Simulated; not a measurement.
Consider WSeS (2H monolayer).

The cell holds 3 atoms: 1 W, 1 S and 1 Se. Cell: a = 3.185 Å, b = 3.185 Å, c = 29.700 Å, α = 90.0°, β = 90.0°, γ = 120.0°. Vacuum lies along c.

```xyz
3
Lattice="3.1854 0.0000 0.0000 -1.5927 2.7586 0.0000 0.0000 0.0000 29.7000" Properties=species:S:1:pos:R:3
W     0.0000    1.8391   14.9357
S     1.5927    0.9195   16.4628
Se    1.5927    0.9195   13.2372
```

The structure was relaxed with LDA. The runs that relaxed it are not among those shown. Spin-orbit coupling is left out unless a run names it.

Gaps computed with an electronic-structure code without a self-energy: LDA 1.83 eV.

**Question.** What gap should G0W0 on LDA give (6×6×1 mesh, 241 empty bands, screening to 55 eV, PAW set soft_1 files)?

About 2.49 eV: on its mesh the run moves the gap from 1.83 eV by +0.66 eV. Bands and cutoff are finite, so the gap is not at the basis limit. The miss can reach some tenths of an eV and take either sign; the mesh is an error of its own. The mesh in the plane is coarse for a sheet; gap and any exciton binding can still move on denser ones. The many-body steps are scalar-relativistic: spin-orbit coupling is not in them.

Run times and hardware (LDA, WSeS, 3 atoms, cutoff 420 eV), all on 4 threads of Arm Neoverse V2, shared host:

| run | k-mesh | empty bands | screening cutoff | frequencies | wall time |
| --- | --- | --- | --- | --- | --- |
| SCF and bands | 9×9×1 | – | – | – | 4.4 s |
| G0W0 | 6×6×1 | 241 | 55 eV | contour deformation | 53 s |

[Paths, hosts, dates, memory and timing lines, banners, echoed tables and standing remarks are left out of the program output.]

[Logs are printed without paths, hosts, clocks, repeated set-up lines and the standing remarks that a program may print on its own settings, such as how far it seeks lower states.]

[Runs of the session that timed out or met a known fault of the program may be left out.]

[Cells called generated may have been cut or substituted from an entry of the Crystallography Open Database or the Materials Project.]

[Hosts, paths, dates, database ids (printed as entryN), source tags and the programs' standing remarks are cut or masked in the printed files.]
